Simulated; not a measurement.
# Gate voltage at the highest density: blue phosphorene under 2H-WSSe, AC

A layer charged from one gate needs a voltage that grows with the carrier density; the slope is e over the total capacitance.

**Method.** Plane waves with PAW datasets (the program's set soft_2), PBEsol-D3(BJ); isolated slab, charged sheet 4.5 Å from the outer atoms behind model barriers, atoms held, Fermi-Dirac smearing of 0.02585 eV. The voltage is that of the gate against the layer's Fermi level, from the uncharged case, which has a gap of 0.86 eV.

```
  run  added electrons (10¹³ per cm²)  gate voltage (V)
run 1                           −1.00             −1.05
run 2                           −2.00             −1.71
run 3                           −4.00             −3.01
run 4                           −7.00             −4.98
run 5                          −11.00                 ?
```

Q: Estimate the withheld value from the rows shown.

A least-squares line through the 4 rows shown has slope 0.6545 and intercept −0.3968; no row lies more than 0.01 V off it. The capacitance is 1.602/0.6545 = 2.45 µF/cm², against 1.97 µF/cm² for plates 4.5 Å apart in vacuum; it is the larger, as where the added charge has its centre outside the outer atoms (not examined here). The intercept is mostly the shift of the Fermi level from inside the gap to the band edge. At −11.00 it gives 0.6545 × (−11.00) + (−0.3968) = −7.60 V, beyond the rows fitted. Rounding and scatter of the rows alone allow about ±0.012 V there.

The run itself gives −7.61 V: a miss of −0.01 V, or 0.1 % of the value. The line holds within the rounding of the rows.

**Limits.** The gates are model sheets, not atoms, and low densities sample few k-points. Spin-orbit coupling is left out, which changes the bands of elements this heavy.

Measured cost of this study's runs, whether or not they are used above (PBEsol-D3(BJ), P2WSeS, 5 atoms, cutoff 420 eV), all on 4 threads of Arm Neoverse V2, shared host:

| run | charge | k-mesh | wall time |
| --- | --- | --- | --- |
| cell relaxation | 0 | 12×12×1 | 53 s |
| SCF, bands and DOS | 0 | 90×90×1 | 5.3 min |
| SCF | +0.008848 | 90×90×1 | 5.4 min |
| SCF | +0.017696 | 90×90×1 | 5.6 min |
| SCF | +0.035392 | 90×90×1 | 6 min |
| SCF | +0.061935 | 90×90×1 | 5.5 min |
| SCF | +0.097327 | 90×90×1 | 5.8 min |
| SCF, bands and DOS | -0.017696 | 90×90×1 | 6.7 min |
| SCF, bands and DOS | -0.053087 | 90×90×1 | 6.6 min |

[Logs are printed without paths, hosts, clocks, repeated set-up lines and the standing remarks that a program may print on its own settings, such as how far it seeks lower states.]
